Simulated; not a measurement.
## Structural relaxation of NiGe, the end x = 1 of the MnP-type NiSi-NiGe line (64 atoms)

Aim: bring NiGe, the end x = 1 of the MnP-type NiSi-NiGe line (64 atoms) to a nearby minimum of the energy and see what moves.

Program: an electronic-structure code. Level of theory: Kohn-Sham DFT, PBE, PAW (set soft_2), plane waves. Results are calculated unless marked as measured.

## Step 1: The starting structure

The cell holds 64 atoms: 32 Ni and 32 Ge. Cell: a = 10.840 Å, b = 6.920 Å, c = 11.700 Å, α = 90.0°, β = 90.0°, γ = 90.0°. It derives from NiGe. MnP-type NiSi-NiGe: 64 atoms, 32 of 32 Si sites given to Ge at random, cell and internal coordinates interpolated linearly between the end members (Vegard's rule); not relaxed, displaced by a Gaussian of 0.02 Å. Lattice constants are starting values near those of PBE.

What the set-up can't give: The host structure and its lattice constant were typed by rule, without a check against the phase diagram.

## Step 2: Single point at the start

A single point comes first, to see the forces before anything moves.

Input file input.yaml:

```yaml
crystal:
  lattice:
    - [10.84, 0.0, 0.0]
    - [0.0, 6.92, 0.0]
    - [0.0, 0.0, 11.7]
  atoms:
    - { symbol: Ni, position: [0.0069, 0.12323, 0.09285], spin: 0.8 }
    - { symbol: Ni, position: [0.24412, 0.3775, 0.33982], spin: 0.8 }
    - { symbol: Ni, position: [0.49932, 0.3728, 0.4068], spin: 0.8 }
    - { symbol: Ni, position: [0.25344, 0.12923, 0.15273], spin: 0.8 }
    - { symbol: Ge, position: [0.08891, 0.12389, 0.29524] }
    - { symbol: Ge, position: [0.15847, 0.3745, 0.0418] }
    - { symbol: Ge, position: [0.41058, 0.37668, 0.20482] }
    - { symbol: Ge, position: [0.34161, 0.12761, 0.45756] }
    - { symbol: Ni, position: [0.00556, 0.12302, 0.59354], spin: 0.8 }
    - { symbol: Ni, position: [0.24437, 0.37423, 0.84466], spin: 0.8 }
    - { symbol: Ni, position: [0.49482, 0.37385, 0.90508], spin: 0.8 }
    - { symbol: Ni, position: [0.25234, 0.12306, 0.65623], spin: 0.8 }
    - { symbol: Ge, position: [0.08744, 0.12568, 0.79614] }
    - { symbol: Ge, position: [0.16187, 0.37445, 0.54178] }
    - { symbol: Ge, position: [0.40912, 0.37989, 0.70679] }
    - { symbol: Ge, position: [0.33832, 0.12555, 0.96029] }
    - { symbol: Ni, position: [0.00412, 0.62678, 0.09426], spin: 0.8 }
    - { symbol: Ni, position: [0.24545, 0.8717, 0.34315], spin: 0.8 }
    - { symbol: Ni, position: [0.49571, 0.8767, 0.40768], spin: 0.8 }
    - { symbol: Ni, position: [0.25562, 0.62583, 0.15776], spin: 0.8 }
    - { symbol: Ge, position: [0.08811, 0.62862, 0.29418] }
    - { symbol: Ge, position: [0.15995, 0.87641, 0.04317] }
    - { symbol: Ge, position: [0.41259, 0.87939, 0.21044] }
    - { symbol: Ge, position: [0.33692, 0.62083, 0.45584] }
    - { symbol: Ni, position: [0.0042, 0.62753, 0.59429], spin: 0.8 }
    - { symbol: Ni, position: [0.24237, 0.87412, 0.84517], spin: 0.8 }
    - { symbol: Ni, position: [0.49652, 0.8772, 0.90587], spin: 0.8 }
    - { symbol: Ni, position: [0.25353, 0.62554, 0.65695], spin: 0.8 }
    - { symbol: Ge, position: [0.08987, 0.62534, 0.79215] }
    - { symbol: Ge, position: [0.1612, 0.87535, 0.54523] }
    - { symbol: Ge, position: [0.41271, 0.87554, 0.70606] }
    - { symbol: Ge, position: [0.33832, 0.62622, 0.95683] }
    - { symbol: Ni, position: [0.50327, 0.12513, 0.09269], spin: 0.8 }
    - { symbol: Ni, position: [0.74739, 0.37371, 0.34584], spin: 0.8 }
    - { symbol: Ni, position: [0.99684, 0.37672, 0.40438], spin: 0.8 }
    - { symbol: Ni, position: [0.75421, 0.12714, 0.15462], spin: 0.8 }
    - { symbol: Ge, position: [0.58901, 0.12509, 0.29095] }
    - { symbol: Ge, position: [0.66108, 0.37745, 0.04183] }
    - { symbol: Ge, position: [0.91115, 0.37121, 0.20663] }
    - { symbol: Ge, position: [0.83652, 0.12824, 0.4574] }
    - { symbol: Ni, position: [0.50385, 0.12276, 0.59593], spin: 0.8 }
    - { symbol: Ni, position: [0.74973, 0.36963, 0.84586], spin: 0.8 }
    - { symbol: Ni, position: [0.9991, 0.37598, 0.9042], spin: 0.8 }
    - { symbol: Ni, position: [0.75549, 0.12448, 0.65522], spin: 0.8 }
    - { symbol: Ge, position: [0.58723, 0.12659, 0.79466] }
    - { symbol: Ge, position: [0.65935, 0.3765, 0.54134] }
    - { symbol: Ge, position: [0.91198, 0.37513, 0.70638] }
    - { symbol: Ge, position: [0.83931, 0.12751, 0.95798] }
    - { symbol: Ni, position: [0.50488, 0.6254, 0.09388], spin: 0.8 }
    - { symbol: Ni, position: [0.74724, 0.87567, 0.34492], spin: 0.8 }
    - { symbol: Ni, position: [0.99553, 0.86796, 0.40803], spin: 0.8 }
    - { symbol: Ni, position: [0.75794, 0.62628, 0.15608], spin: 0.8 }
    - { symbol: Ge, position: [0.58925, 0.62466, 0.29333] }
    - { symbol: Ge, position: [0.65843, 0.87351, 0.0416] }
    - { symbol: Ge, position: [0.91096, 0.87414, 0.20755] }
    - { symbol: Ge, position: [0.83918, 0.62785, 0.45707] }
    - { symbol: Ni, position: [0.50794, 0.61952, 0.59264], spin: 0.8 }
    - { symbol: Ni, position: [0.74776, 0.88231, 0.84332], spin: 0.8 }
    - { symbol: Ni, position: [0.99618, 0.87435, 0.90853], spin: 0.8 }
    - { symbol: Ni, position: [0.75337, 0.62697, 0.6557], spin: 0.8 }
    - { symbol: Ge, position: [0.58715, 0.62591, 0.79416] }
    - { symbol: Ge, position: [0.66289, 0.87468, 0.54224] }
    - { symbol: Ge, position: [0.91154, 0.8757, 0.70718] }
    - { symbol: Ge, position: [0.83937, 0.62835, 0.95733] }
magnetization:
  spin_polarized: true
kpoints:
  mp_grid: { grid: [2, 3, 2] }
hamiltonian:
  xc: pbe
scf:
  occupations: { method: fermi_dirac, width: 0.1 }
  lower_state_search: "off"
output:
  forces: true
```

The run is started by

```bash
$ dft run input.yaml --threads 5 --pin off --max-ram 81920MiB --backend cuda --events-out ev --progress --plain --runs-dir out
```

Numbers of over 12 decimals in the logs are rounded to 6 here.

Log:

```text
Engine: dft, x86_64-unknown-linux-gnu
Pseudopotentials: kind: paw
Pseudopotential: Ni, paw, valence charge 18, recommended cutoff 420 eV (normal), Ni.paw
Pseudopotential: Ge, paw, valence charge 14, recommended cutoff 420 eV (normal), Ge.paw
Functional definition: PBE
  parameter kappa = 0.804
  parameter beta = 0.066725
  exchange = pbe_x(kappa = kappa, mu = beta*pi^2/3)
  correlation = pbe_c(beta = beta)
device memory: the entry about to start is reckoned to put 25.1 GiB on a device that reports 64.5 GiB free
GPU FFT provider: cuFFT
GPU libraries: cuBLAS 13.8.2, cuFFT 12.4.0, cuSOLVER 12.3.4
Crystal: 64 atoms, lattice volume = 877.650 Å³
Basis set: ecut = 420 eV, 17169 PW (Γ), exchange–correlation on 150×96×160 points (8 copies of the dense FFT grid, shifted against one another)
Bands: 630, of which v1, the nominal top of the filled ones, is band 512 counted from 1 (511 counted from 0)
Symmetry: 1 space group operations
Space group: P1 (ITA 1), of the structure as read, at distance tolerance 9.6e-5 Å
Magnetic group: BNS 1.1 (UNI 1), of the structure as read, at distance tolerance 9.6e-5 Å
k-points: 8 of 12 (time reversal used)
Non-local potential: Ni, projectors of the file, l = 0: 3, l = 1: 2, l = 2: 3, l = 3: 1
Non-local potential: Ge, projectors of the file, l = 0: 2, l = 1: 2, l = 2: 3, l = 3: 1
PAW form: soft (Blöchl's): semilocal exchange-correlation on the pseudo side does not see the compensation charge
PAW one-centre angular grid: Ni, 590 points (default); XC on 64 Gauss nodes
PAW one-centre angular grid: Ge, 590 points (default); XC on 64 Gauss nodes
Initial density: superposition of atomic densities (chi_scale 0.1, normalization cell)
Starting moments: Σ|m| = 25.6 μB on 32 of 64 sites
Initial wavefunctions: pseudopotential atomic-orbital guess
GPU buffer pool allocated for 288000 grid points (all kernels)
GPU transforms: local potential and band sums: pruned to the plane-wave sphere, on 75×45×80
Functional: x = pbe(κ = 0.804, μ = 0.219515), c = pbe(β = 0.066725)
SCF iter   1: F=—  HF=-324350.877102 eV  |F-HF|=—  |Δ(HF+E_count)|=         —  Δρ=1.29e-1 (↑2.77e-2 ↓1.29e-1)  dr2=1.75e2  dr2_m=2.52e1  M=2.285 μB ∫|m|=5.959 μB  β_m=0.30  ethr=3.10e-3  ⟨swp⟩=4.7  Hψ=30297  notcnv=0  defer=569
preconditioner: auto → Kerker (q_TF=auto, 2.799 Å⁻¹)  [metal: Δε(μ)=0.004 eV  Ē_g=16.979 eV  σ=0.100 eV  W_gap=0.01  n_scr=316 (ndim 8)  ℏωp=34.7 eV  f_vac=0.000  D(μ)=15.55/eV (n_scr^D=74)]
spin=Collinear: Kerker preconditioning applied to the charge; magnetization (m = ρ↑ − ρ↓) channel mixes plain (no charge-response kernel on spin).
SCF iter   2: F=—  HF=-324335.040575 eV  |F-HF|=—  |Δ(HF+E_count)|=    1.58e1  Δρ=5.34e-2 (↑5.34e-2 ↓3.13e-2)  dr2=1.17e1  dr2_m=1.13e1  M=2.839 μB ∫|m|=6.631 μB  β_m=0.30  ethr=3.10e-3  ⟨swp⟩=3.0  Hψ=18140  notcnv=0  defer=1308
SCF iter   3: F=—  HF=-324332.443580 eV  |F-HF|=—  |Δ(HF+E_count)|=    2.60e0  Δρ=4.22e-2 (↑2.44e-2 ↓4.22e-2)  dr2=1.46e1  dr2_m=7.43e0  M=1.828 μB ∫|m|=5.157 μB  β_m=0.30  ethr=1.14e-3  ⟨swp⟩=2.7  Hψ=14967  notcnv=0  defer=1238
SCF iter   4: F=—  HF=-324329.313461 eV  |F-HF|=—  |Δ(HF+E_count)|=    3.13e0  Δρ=3.71e-2 (↑3.71e-2 ↓8.50e-3)  dr2=6.74e0  dr2_m=3.68e0  M=2.106 μB ∫|m|=4.950 μB  β_m=0.30  ethr=1.14e-3  ⟨swp⟩=3.1  Hψ=13410  notcnv=0  defer=1238
SCF iter   5: F=—  HF=-324329.354329 eV  |F-HF|=—  |Δ(HF+E_count)|=   4.09e-2  Δρ=2.62e-2 (↑2.62e-2 ↓9.73e-3)  dr2=2.05e0  dr2_m=2.47e0  M=1.562 μB ∫|m|=4.025 μB  β_m=0.30  ethr=6.58e-4  ⟨swp⟩=2.4  Hψ=12123  notcnv=0  defer=1196
SCF iter   6: F=—  HF=-324329.515870 eV  |F-HF|=—  |Δ(HF+E_count)|=   1.62e-1  Δρ=1.91e-2 (↑1.91e-2 ↓9.68e-3)  dr2=7.00e-1  dr2_m=1.62e0  M=1.198 μB ∫|m|=3.308 μB  β_m=0.30  ethr=2.01e-4  ⟨swp⟩=1.8  Hψ=9304  notcnv=0  defer=1196
Mixer restart at iter 6: flushing history
spin-set hold released at iteration 6 (site moments contracting): the magnetisation degrees of freedom join the quasi-Newton model from the next iteration; the mixer history was flushed
SCF iter   7: F=—  HF=-324329.615847 eV  |F-HF|=—  |Δ(HF+E_count)|=   1.00e-1  Δρ=1.36e-2 (↑1.36e-2 ↓9.59e-3)  dr2=1.98e-1  dr2_m=1.05e0  M=0.930 μB ∫|m|=2.729 μB  β_m=0.65  ethr=6.83e-5  ⟨swp⟩=1.5  Hψ=10176  notcnv=0  defer=1196
SCF iter   8: F=—  HF=-324330.309373 eV  |F-HF|=—  |Δ(HF+E_count)|=   6.94e-1  Δρ=1.80e-2 (↑1.80e-2 ↓1.50e-2)  dr2=7.13e0  dr2_m=7.01e-2  M=0.259 μB ∫|m|=0.927 μB  β_m=0.37  ethr=1.94e-5  ⟨swp⟩=2.7  Hψ=17650  notcnv=0  defer=1196  recentre
SCF iter   9: F=—  HF=-324329.741094 eV  |F-HF|=—  |Δ(HF+E_count)|=   5.68e-1  Δρ=4.70e-3 (↑4.70e-3 ↓4.19e-3)  dr2=2.97e-1  dr2_m=7.52e-2  M=0.235 μB ∫|m|=0.915 μB  β_m=0.39  ethr=1.94e-5  ⟨swp⟩=2.1  Hψ=20480  notcnv=0  defer=1204
[...]
SCF iter  18: F=—  HF=-324329.748444 eV  |F-HF|=—  |Δ(HF+E_count)|=   7.39e-6  Δρ=3.91e-5 (↑3.91e-5 ↓3.77e-5)  dr2=3.93e-5  dr2_m=1.29e-8  M=-0.000 μB ∫|m|=0.001 μB  β_m=0.47  ethr=9.41e-9  ⟨swp⟩=2.0  Hψ=15148  notcnv=0  defer=1204
SCF iter  19: F=—  HF=-324329.748442 eV  |F-HF|=—  |Δ(HF+E_count)|=   2.59e-6  Δρ=1.71e-5 (↑1.52e-5 ↓1.71e-5)  dr2=6.79e-6  dr2_m=1.47e-7  M=-0.000 μB ∫|m|=0.002 μB  β_m=0.41  ethr=3.83e-9  ⟨swp⟩=2.0  Hψ=11284  notcnv=0  defer=1204
SCF iter  20: F=—  HF=-324329.748442 eV  |F-HF|=—  |Δ(HF+E_count)|=   1.71e-7  Δρ=1.27e-5 (↑1.12e-5 ↓1.27e-5)  dr2=3.86e-6  dr2_m=1.26e-7  M=-0.000 μB ∫|m|=0.002 μB  β_m=0.35  ethr=6.63e-10  ⟨swp⟩=2.0  Hψ=11526  notcnv=0  defer=1204
SCF iter  21: F=—  HF=-324329.748441 eV  |F-HF|=—  |Δ(HF+E_count)|=   1.32e-7  Δρ=5.62e-6 (↑5.62e-6 ↓5.33e-6)  dr2=5.68e-7  dr2_m=1.08e-7  M=-0.000 μB ∫|m|=0.002 μB  β_m=0.39  ethr=3.77e-10  ⟨swp⟩=2.0  Hψ=10336  notcnv=0  defer=1204
SCF iter  22: F=—  HF=-324329.748441 eV  |F-HF|=—  |Δ(HF+E_count)|=   6.53e-8  Δρ=7.19e-6 (↑6.34e-6 ↓7.19e-6)  dr2=1.14e-6  dr2_m=6.46e-8  M=-0.000 μB ∫|m|=0.001 μB  β_m=0.32  ethr=5.55e-11  ⟨swp⟩=2.0  Hψ=16580  notcnv=0  defer=1204
SCF iter  23: F=—  HF=-324329.748441 eV  |F-HF|=—  |Δ(HF+E_count)|=   7.10e-9  Δρ=4.68e-6 (↑2.81e-6 ↓4.68e-6)  dr2=3.44e-7  dr2_m=2.01e-8  M=-0.000 μB ∫|m|=0.000 μB  β_m=0.27  ethr=5.55e-11  ⟨swp⟩=2.0  Hψ=16564  notcnv=0  defer=1204
SCF iter  24: F=—  HF=-324329.748441 eV  |F-HF|=—  |Δ(HF+E_count)|=   6.16e-8  Δρ=2.51e-6 (↑2.33e-6 ↓2.51e-6)  dr2=1.49e-7  dr2_m=6.44e-9  M=-0.000 μB ∫|m|=0.000 μB  β_m=0.22  ethr=3.36e-11  ⟨swp⟩=2.0  Hψ=13893  notcnv=0  defer=1204
iter 25 did not close the SCF: its close was put off for a magnetic moment that had not settled (scf_convergence_deferred on its scf_iter line)
SCF iter  25: F=-324329.748441 eV  HF=-324329.748441 eV  |F-HF|=7.04e-9  |Δ(HF+E_count)|=   9.37e-9  Δρ=9.29e-7 (↑7.16e-7 ↓9.29e-7)  dr2=1.03e-8  dr2_m=3.23e-9  M=-0.000 μB ∫|m|=0.000 μB  β_m=0.34  ethr=9.77e-12  ⟨swp⟩=3.0  Hψ=26011  notcnv=0
SCF iter  26: F=-324329.748441 eV  HF=-324329.748441 eV  |F-HF|=1.80e-9  |Δ(HF+E_count)|=   2.74e-9  Δρ=6.21e-7 (↑6.21e-7 ↓5.06e-7)  dr2=6.32e-9  dr2_m=2.42e-10  M=-0.000 μB ∫|m|=0.000 μB  ethr=1.00e-12  ⟨swp⟩=1.0  Hψ=24404  notcnv=0
WARN: the starting moments were not kept: the SCF closed with an absolute magnetisation of 4.3e-5 μB, where they sum to 25.6 μB in size (32 sites). That is at most 0.1 of that sum. Measured as dr2_m measures the in/out step, that magnetisation stands 3.4e-11 eV from none, [...]
SCF 1 converged in 26 iterations: F = -324329.748441 eV  dr2 = 6.32e-9
  greatest PAW one-centre occupation: 1.001 electrons in one spin orbital (limit 2), on the Ni atom at site 1 (counted from 0), in its partial waves of l = 1
SCF converged after 26 iterations
Magnetization: -0.0000 μB (512.0000 up, 512.0000 down)
Absolute magnetization: 0.0000 μB (∫|ρ↑−ρ↓|, with the PAW one-centre terms)
Spin contamination: 0.0000 ħ² per cell (⟨S²⟩ above its minimum at these occupations)
Per-site moments (μB) at R_I (Å): [(4.257069227939006e-7, 0.992678), (3.312746983027831e-7, 0.983957), (8.375717485279705e-7, 0.966322), (8.370203983456066e-7, 0.978333), (-1.5915040101309803e-7, 0.983767), [...]
Free energy (F): -324329.748441 eV
Harris-Foulkes:  -324329.748441 eV  (|F-HF|=1.80e-9)
Internal energy: -324329.185177 eV  (E = F + TS)
E sigma→0 (E₀):  -324329.466809 eV
Entropy (-TS):   -0.563264 eV (-8.801 meV/atom)
Fermi energy:    15.045984 eV
--- Per-component energies (eV) ---
  E_band       = -12943.221680
  E_kinetic    = 12685.303433
  E_local      = -188763.301648  (includes V_loc(G=0)·N_el)
  E_nonlocal   = 33811.387525
  E_hartree    = 80960.274065
  E_xc         = -5153.924432
  E_vxc        = -5598.726192  (∫ρ·V_xc dr)
  E_paw        = -116883.787549  (= ΣΔE_a)
  E_vpaw       = -26998.431773  (= ΣTr[D̂ρ^β])
  E_aug_tail   = 0.026349  (compensation charges beyond the density's cutoff)
  E_ewald      = -140985.162921
  E_smearing   = -0.563264  (= −TS)
  E_closure    = -0.000000  (closes the sum)
  Σ components = -324329.748441   (vs F -324329.748441, Δ=0.00e0)
--- Forces (eV/Å), atoms counted from 1 ---
  atom   1  Ni    -0.33121089     0.01421751    -0.00606129
  atom   2  Ni     0.19183916    -0.19263326     0.09847803
  atom   3  Ni    -0.27058404     0.07301370    -0.08831166
  atom   4  Ni    -0.08074779    -0.15401377     0.57238944
  atom   5  Ge     0.59088805    -0.09478294    -0.15939687
  atom   6  Ge    -0.32052087     0.30496804     0.17216671
  atom   7  Ge    -0.48348105    -0.03187716     0.17391328
  atom   8  Ge     0.24366736    -0.10044225    -0.12115082
  atom   9  Ni    -0.19126420     0.11389281    -0.15037269
  atom  10  Ni     0.21148558     0.00551844    -0.18508282
  atom  11  Ni     0.04361050     0.12577969     0.31025540
  atom  12  Ni     0.05874196     0.13773216     0.23172995
  atom  13  Ge     0.69959513    -0.15462889    -0.32801650
  atom  14  Ge    -0.63488494    -0.01546995     0.02591813
[...]
atom  63  Ge    -0.54371344     0.00178613     0.07233497
  atom  64  Ge     0.48924145    -0.09292553    -0.11519673
  max |Σ_I F_I| component: 1.13e-5 eV/Å
```

Wall time 18 s (1 × NVIDIA H100 80GB HBM3 with 5 threads of AMD EPYC 7R13 (Zen 3), shared host); peak memory 1.6 GiB; 56 s of CPU time.

The column dr2 measures how far the density is from self-consistency, as an energy; F and HF (Harris–Foulkes) agree once it is small.

That memory is the host's; the program planned up to 25.1 GiB on the GPU.

The program notes that starting moments were not kept.

Numbers from this run:

```
free energy            : -324329.7484 eV
free energy per atom   : -5067.6523 eV/atom
SCF cycles             : 26
r.m.s. force component : 0.2906 eV/Å
longest force          : 0.947 eV/Å
Fermi energy           : 15.05 eV
```

The r.m.s. force component of 0.29 eV/Å sets the starting point.

Length of the force by element:

```tsv
element	coordination	atoms	mean length of the force (eV/Å)	spread	least	most
Ge	all	32	0.605	0.161	0.277	0.947
Ni	all	32	0.313	0.130	0.0616	0.598
```

[end of part 1 of 4]

[Logs are printed without paths, hosts, clocks, repeated set-up lines and the standing remarks that a program may print on its own settings, such as how far it seeks lower states.]

[Hosts, paths, dates, database ids (printed as entryN), source tags and the programs' standing remarks are cut or masked in the printed files.]
